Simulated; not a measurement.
# KF(001) slab, 2 layers: from the cell to its phonons, part 3 of 3

Task: relax KF(001) slab, 2 layers, then find its harmonic phonons.

DFT LDA, scalar-relativistic, plane waves, PAW.

So far. Step 3 (Tight relaxation): The largest force component left is 0.092 meV/Å, within the tolerances set. Step 4 (Linear response at the zone centre): Before it was imposed, the acoustic sum rule was missed by 1.1e-5 eV/Å² and the charge sum rule by 3.1e-5 e. Small misses are needed for a sound result but don't prove that mesh and cutoff are converged. The lowest optical mode is real, 69.3 cm⁻¹.

**5. Phonons on a q mesh**

Stability and thermal properties need the whole zone. Linear response on a 4×4×1 q mesh gives force constants as far as a supercell of that size would, and the tensors from the zone-centre run are typed in so that the long-range dipole term is interpolated apart.

The input, input.yaml:

```yaml
crystal:
  lattice:
    - [2.5330167965, 2.5330167965, 0.0]
    - [-2.5330167965, 2.5330167965, 0.0]
    - [0.0, 0.0, 29.1500029]
  atoms:
    - { symbol: F, position: [0.5, 0.5, 0.2262840572] }
    - { symbol: F, position: [0.0, 0.0, 0.3114517383] }
    - { symbol: K, position: [0.0, 0.0, 0.2242154458] }
    - { symbol: K, position: [0.5, 0.5, 0.3135203498] }
  periodic: [true, true, false]
kpoints:
  mp_grid: { grid: [8, 8, 1] }
hamiltonian:
  xc: lda
scf:
  occupations: { method: fixed }
output:
  eigenvalues: true
phonons:
  method: dfpt
  qmesh: [4, 4, 1]
  temperatures: { t_max: 1000, t_step: 50 }
  qpath:
    path: [[0.0, 0.0, 0.0], [0.0, 0.5, 0.0], [0.5, 0.5, 0.0], [0.0, 0.0, 0.0]]
    npoints: 10
  isolated: true
  non_analytic_term:
    high_frequency_dielectric_tensor: [[1.2079, 0.0, 0.0], [0.0, 1.2079, 0.0], [0.0, 0.0, 1.1012]]
    born_effective_charges:
      - { species: F, tensor: [[-1.1963, 0.0, 0.0], [0.0, -1.1963, 0.0], [0.0, 0.0, -0.5191]] }
      - { species: F, tensor: [[-1.1963, 0.0, 0.0], [0.0, -1.1963, 0.0], [0.0, 0.0, -0.5191]] }
      - { species: K, tensor: [[1.1963, 0.0, 0.0], [0.0, 1.1963, 0.0], [0.0, 0.0, 0.5191]] }
      - { species: K, tensor: [[1.1963, 0.0, 0.0], [0.0, 1.1963, 0.0], [0.0, 0.0, 0.5191]] }
    source: "zone-centre run at this cell"
```

Launch:

```
> dft run input.yaml --threads 8 --pin off --max-ram 14336MiB --backend cpu --events-out ev --progress --plain --runs-dir out
```

Numbers of over 12 decimals in the logs are rounded to 6 here.

The log of the run:

```text
Warning: phonons: the dynamical matrix that this run interpolates holds no multipole term above the dipole-dipole one, and a site of this crystal is no centre of inversion, so its interpolated transverse optical and acoustic branches and sound speeds can stay off near Gamma, and the density of states and the thermodynamics with them. What a run solves at a wave vector of phonons.qpoints, Gamma apart, where the deck admits one, is free of this, and under fd what a larger phonons.supercell samples
[...]
Crystal: 4 atoms, lattice volume = 374.063 Å³
Basis set: ecut = 420 eV, 7269 PW (Γ), exchange–correlation on 48×48×400 points (8 copies of the dense FFT grid, shifted against one another)
Bands: 20, of which v1, the nominal top of the filled ones, is band 16 counted from 1 (15 counted from 0)
Symmetry: 16 space group operations
k-points: 15 of 64 (irreducible under 8 space group operations)
[...]
SCF iter   1: F=—  HF=-4585.162382 eV  |F-HF|=—  |Δ(HF+E_count)|=         —  Δρ=6.75e-3  dr2=1.24e-1  ethr=1.77e-3  ⟨swp⟩=6.7  Hψ=1575  notcnv=0  defer=27
[...]
SCF iter   9: F=-4585.128611 eV  HF=-4585.128611 eV  |F-HF|=1.82e-11  |Δ(HF+E_count)|=  5.46e-11  Δρ=1.80e-8  dr2=7.87e-13  ethr=1.00e-12  ⟨swp⟩=17.8  Hψ=2681  notcnv=0
SCF 1 converged in 9 iterations: F = -4585.128611 eV  dr2 = 7.87e-13
[...]
NSCF: frozen V_eff on 15 k-points
[...]
DFPT response loops at q = (0, 0, 0) (fractional): preconditioner auto → none (the input reference at scf.mixing.eps_inf says where Resta's filter doesn't serve); β = 0.50; Broyden in place of MSR1
[...]
SCF converged after 9 iterations
Free energy (F): -4585.128611 eV
[...]
Internal energy: -4585.128611 eV  (E = F + TS)
E sigma→0 (E₀):  -4585.128611 eV
Fermi energy:    -6.338381 eV
[...]
--- Band table (eV; the first three rows and the last of 15) ---
  k-point 0: bands = [... 12 lower, -6.3682, -6.3682, -6.3384, -6.3384, -0.8617 (-0.8619°), -0.4954 (-0.4972°), 0.3774, 0.4964]
  k-point 1: bands = [... 12 lower, -6.4774, -6.4701, -6.4391, -6.4146, -0.6471 (-0.6473°), -0.3199 (-0.3216°), 0.5718, 0.6779]
  k-point 2: bands = [... 12 lower, -6.6841, -6.6102, -6.6084, -6.5950, -0.0540 (-0.0543°), 0.1948 (0.1935°), 1.1403, 1.2175]
  k-point 14: bands = [... 12 lower, -6.4628, -6.4628, -6.3688, -6.3688, 2.2032, 2.2032, 3.7923, 3.7923]
  ° read free of the cell's end (the report's vacuum.weakly_bound_levels)
--- Phonons (Γ-DFPT): 8 representative perturbations + reference (Σ response iterations 38) ---
  ASR residual: 1.043e-5 → 0.000e0 eV/Å²; symmetrization residual: 1.632e-6 eV/Å²
[...]
ASR residual per site (eV/Å²): 8.42e-6 7.72e-6 1.04e-5 9.89e-6
[...]
--- Phonons (arbitrary-q DFPT): 6 irreducible q on the 4×4×1 mesh ---
  q = [0.0000, 0.0000, 0.0000] (star 1, of the zone-centre solve; hermiticity 8.63e-7, symmetrization 5.64e-13, taken by the last average 2.43e-7): -0.00 -0.00 0.00 69.31 69.31 161.80 191.63 236.83 236.83 239.74 239.74 284.29
  q = [0.0000, 0.2500, 0.0000] (star 4, 8 solved perturbations in 416 linear systems a pass and spin channel, the states on 64 of 64 k-point pairs; hermiticity 8.20e-7, symmetrization 1.87e-10, taken by the last average 2.24e-7): 36.23 88.30 107.21 116.13 142.98 150.38 183.21 195.24 227.68 229.11 282.86 318.73
[...]
q = [0.2500, 0.2500, 0.0000] (star 4, 12 solved perturbations on 36 of 64 k-point pairs; hermiticity 7.68e-7, symmetrization 2.56e-10, taken by the last average 1.88e-7): 45.90 76.91 115.68 120.96 160.41 172.57 183.43 192.52 242.21 245.87 256.80 280.48
[...]
sum rule: each row above includes the acoustic sum rule's correction from the zone centre's row sums; it moved no ω² by more than (0.35 cm⁻¹)²
  mesh force constants: q→R imaginary residual 1.26e-18; ASR residual 1.043e-5 → 0.000e0 eV/Å²; symmetrization residual 8.882e-16 eV/Å²
  interpolated dispersion: 31 rows × 12 modes
  density of states and harmonic sums: on the 20×20×1 q-mesh, interpolated from the force constants of a 4×4×1 supercell (with the dipole–dipole term of supplied tensors)
  largest difference from the sums on the solved wave vectors: F 5.75e-2 eV, S 7.30e-5 and C_V 1.55e-5 eV/K
  zero-point energy: 0.129590 eV/cell   skipped modes (ω ≤ 0): 3   left out of the sums: 6.25e-4 of the cell's modes: C_V's classical limit lies that fraction below 3 k_B per atom; for a crystal, a wire or a layer, F and S can be off by more, and a phonons.interpolated_qmesh denser along its periods is the remedy for the sampling
```

Elapsed: 3.8 min, on 8 threads of Arm Neoverse V1, shared host; peak memory 1.7 GiB; 27 min of CPU time.

This step gave:

```
sum-rule residual before enforcement                    : 1.04e-5 eV/Å²
lowest frequency on the path                            : 0 cm⁻¹
highest frequency on the path or at a solved wavevector : 319.3 cm⁻¹
lowest mode on the q mesh (acoustic modes at Γ apart)   : 36.23 cm⁻¹
```

Frequencies (cm⁻¹) solved at each irreducible wavevector; negative means imaginary. Frequencies by wavevector, by row:

```
q in reciprocal lattice units  star  mode 1  mode 2  mode 3  mode 4  mode 10  mode 11  mode 12
                        0 0 0     1       0       0       0    69.3    239.7    239.7    284.3
                     0 0.25 0     4    36.2    88.3   107.2   116.1    229.1    282.9    318.7
                     0 -0.5 0     2    86.4    86.4   137.6   137.6    213.2    283.9    283.9
                  0.25 0.25 0     4    45.9    76.9   115.7     121    245.9    256.8    280.5
                  0.25 -0.5 0     4    76.4    76.4   130.9   130.9      238    259.6    259.6
                  -0.5 -0.5 0     1    67.8    67.8   107.4   107.4    246.4    250.7    250.7
```

Interpolated from a 4×4×1 q mesh, with the LO-TO term (at Γ the limit along the path; where Γ stands inside the path, tables give the limit on arrival). The phonon branches at the labelled points (cm⁻¹):

```
  point  branch 1  branch 2  branch 3  branch 4  branch 9  branch 10  branch 11  branch 12
      Γ         0         0         0        69       237        240        240        284
halfway        36        88       107       116       228        229        283        319
      X        86        86       138       138       213        213        284        284
halfway        76        76       131       131       238        238        260        260
      M        68        68       107       107       246        246        251        251
halfway        46        77       116       121       242        246        257        280
      Γ         0         0         0        69       237        240        240        284
```

Tetrahedra on a 20×20×1 mesh, mean over bins of 5 cm-1. Interpolated from a 4×4×1 q mesh. Phonon density of states against wavenumber; read off at these points:

```
wavenumber (cm⁻¹)  phonon density of states (1/cm⁻¹/cell)
                2                                 0.00345
               18                                 0.00715
               32                                  0.0122
               48                                  0.0189
               62                                  0.0313
               78                                  0.0358
               92                                  0.0360
              108                                  0.0474
              122                                  0.0553
              138                                  0.0662
              152                                  0.0416
              168                                  0.0424
              182                                   0.095
              192                                   0.113
              198                                  0.0428
              212                                 0.00809
              228                                  0.0518
              238                                  0.0976
              242                                  0.0960
              258                                  0.0269
              272                                  0.0361
              278                                  0.0665
              288                                  0.0151
              302                                  0.0146
              318                                  0.0125
```

The partial phonon density of states has structure finer than the step of the table below, so its rows give means over 10 cm⁻¹, whole bins alone (the curve runs from -15.1 to 344 cm⁻¹). Peaks (cm⁻¹: height): F 181.2: 0.0616, 239.9: 0.0621, 278.2: 0.0486, 305.3: 0.0142; K 66.1: 0.0336, 79.7: 0.0309, 91.0: 0.0311, 122.5: 0.0424, 136.1: 0.0456, 156.4: 0.0433, 190.2: 0.0519.

Phonopy on the run's constants, 15x15x1 mesh, Gaussian sigma 2.6 cm-1. Interpolated from a 4×4×1 q mesh. Table of partial phonon density of states by wavenumber; means over each step; values in 1/cm⁻¹/cell:

```
wavenumber (cm⁻¹)        F        K
              -10   4.6e-4   9.5e-4
                0  0.00112  0.00231
               10  0.00124  0.00257
               20  0.00209  0.00439
               30  0.00347  0.00740
               40  0.00467   0.0103
               50  0.00647   0.0147
               60  0.00820   0.0189
               70   0.0116   0.0270
               80   0.0110   0.0264
               90   0.0101   0.0261
              100   0.0104   0.0279
              110   0.0128   0.0361
              120   0.0104   0.0379
              130  0.00805   0.0338
              140  0.00822   0.0378
              150  0.00933   0.0267
              160   0.0140   0.0354
              170   0.0307   0.0300
              180   0.0547   0.0323
              190   0.0446   0.0456
              200   0.0131   0.0179
              210  0.00914  0.00566
              220   0.0281  0.00700
              230   0.0466   0.0163
              240   0.0596   0.0255
              250   0.0475   0.0148
              260   0.0249  0.00330
              270   0.0301  0.00483
              280   0.0377  0.00934
              290   0.0147  0.00312
              300  0.00935  0.00285
              310  0.00825  0.00236
              320  0.00665  0.00226
              330   7.1e-4   2.4e-4
```

Symmetry leaves 6 wavevectors to solve. The lowest mode among them, the acoustic zeros apart, lies at q = (0, 0.25, 0) and is real, 36.2 cm⁻¹.

**6. Results**

| Property | Result |
| --- | --- |
| space group after relaxation (within 0.01 Å) | P4/nmm |
| area per atom | 3.21 Å² |
| gap on the k-mesh | 5.48 eV |
| highest optical mode at the zone centre (no LO-TO term) | 284 cm⁻¹ |
| lowest optical zone-centre mode | 69.3 cm⁻¹ |
| largest Born charge (third of the trace) | -0.971 e |
| lowest mode on the q mesh (acoustic modes at Γ apart) | 36.2 cm⁻¹ |
| highest frequency on the path or at a solved wavevector | 319 cm⁻¹ |
| imaginary modes on the 4×4×1 q mesh | none |

**Reading.** The structure is a minimum as far as tested: no mode is imaginary at the 6 irreducible wavevectors of the 4×4×1 mesh, and the softest away from the acoustic zeros lies at 36 cm⁻¹. Without the field, the optical modes at Γ span 69 to 284 cm⁻¹. The highest mode in this list at Γ, 284.3 cm⁻¹, has its largest share on F (67 % of the kinetic energy). The strongest infrared line is at 237 cm⁻¹. In a sheet or slab the interpolated bending branch near Γ is rough, since the rotational sum rule isn't imposed. Dielectric tensors refer to the cell with its vacuum. The starting cell was built on a prototype and not taken from a measurement. These are harmonic frequencies at zero temperature: anharmonic shifts, linewidths and thermal expansion are left out.

[Logs are printed without paths, hosts, clocks, repeated set-up lines and the standing remarks that a program may print on its own settings, such as how far it seeks lower states.]

[Hosts, paths, dates, database ids (printed as entryN), source tags and the programs' standing remarks are cut or masked in the printed files.]
